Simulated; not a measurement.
# ScBr3 (model cell, started as ReO3 type), mode at q = (-0.5, -0.5, -0.5) of 33.2i cm⁻¹, pattern of space group no. 140: energy from the parent against largest atomic shift, fitted and tested on a withheld row

System: ScBr3 (model cell, started as ReO3 type), mode at q = (-0.5, -0.5, -0.5) of 33.2i cm⁻¹, pattern of space group no. 140, 2 Sc and 6 Br in the cell. Cell as run: a = 7.499, b = 7.499, c = 7.499 Å, angles 90.0, 60.0, 60.0°, 8 atoms. From the study “ScBr3 (model cell, started as ReO3 type): following an unstable mode”.

Method: DFT PBE, scalar-relativistic, plane waves, PAW. Settings shared by all rows: cutoff 420 eV, 6×6×6 k-mesh. Of the 4 patterns followed to their end from this parent, this one ends 41.3 meV/atom above the lowest, R-3c. Another end point lies within 1 meV/atom; how such a difference moves with mesh and cutoff was not tested. Each path keeps the symmetry of its pattern, so a lower phase may lie along a pattern not tried. The starting cell was built on a prototype and not taken from a measurement, so the phase need not exist.

Computed values, one withheld:

```tsv
largest atomic shift (Å)	energy from the parent (meV/atom)
0	0.00
0.04	-0.13
0.08	-0.51
0.14	?
0.22	-3.61
0.32	-6.91
0.45	-11.03
0.6	-12.34
```

Q: Choose a law, fit it, and give the withheld energy from the parent (largest atomic shift = 0.14 Å).

**Law.** Measured from the parent, where it is zero, the energy is expanded in even powers of the amplitude, as for a mode whose two signs are alike. In symbols, E = c2 u² + c4 u⁴ + c6 u⁶, with energy from the parent in meV/atom.

**Fit.** Least squares on 6 rows gives c2 = -80.9483, c4 = 132.208 and c6 = -7.1316.

```tsv
largest atomic shift (Å)	computed	fit	computed − fit
0.04	-0.13	-0.129	-0.001
0.08	-0.51	-0.513	0.003
0.22	-3.61	-3.609	-0.001
0.32	-6.91	-6.910	0.000
0.45	-11.03	-11.030	0.000
0.6	-12.34	-12.340	0.000
```

The quadratic term is negative, so the parent is unstable along this mode; the fit's minimum lies at u = 0.56 Å, 12.6 meV/atom down.

**Prediction.** At largest atomic shift = 0.14 Å the law predicts -1.536 meV/atom. The computed value is -1.54 meV/atom, within one unit of its last digit of the prediction. The row lies between fitted rows, so this is an interpolation. The miss is of the size of the rounding of the printed values.

Wall times in the study that this comes from, which may hold more runs than are used here (PBE, ScBr3, cutoff 420 eV), all on 4 threads of Arm Neoverse V2, shared host:

| run | atoms | k-mesh | q-mesh | runs | wall time |
| --- | --- | --- | --- | --- | --- |
| SCF | 4 | 4×4×4 | – | 1 | 0.64 s |
| cell relaxation | 4 | 6×6×6 | – | 2 | 3 to 3.8 s each |
| DFPT phonons and Raman tensors | 4 | 6×6×6 | – | 1 | 2 min |
| DFPT phonons | 4 | 6×6×6 | 2×2×2 | 1 | 69 s |
| SCF | 8 | 6×4×4 | – | 8 | 3.6 to 3.7 s each |
| cell relaxation | 8 | 6×4×4 | – | 1 | 29 s |
| cell relaxation | 8 | 4×4×6 | – | 1 | 8.9 s |
| DFPT phonons and Raman tensors | 8 | 4×4×6 | – | 1 | 8 min |
| SCF | 8 | 6×6×6 | – | 8 | 2.4 to 4.4 s each |

[Logs are printed without paths, hosts, clocks, repeated set-up lines and the standing remarks that a program may print on its own settings, such as how far it seeks lower states.]

[Hosts, paths, dates, database ids (printed as entryN), source tags and the programs' standing remarks are cut or masked in the printed files.]
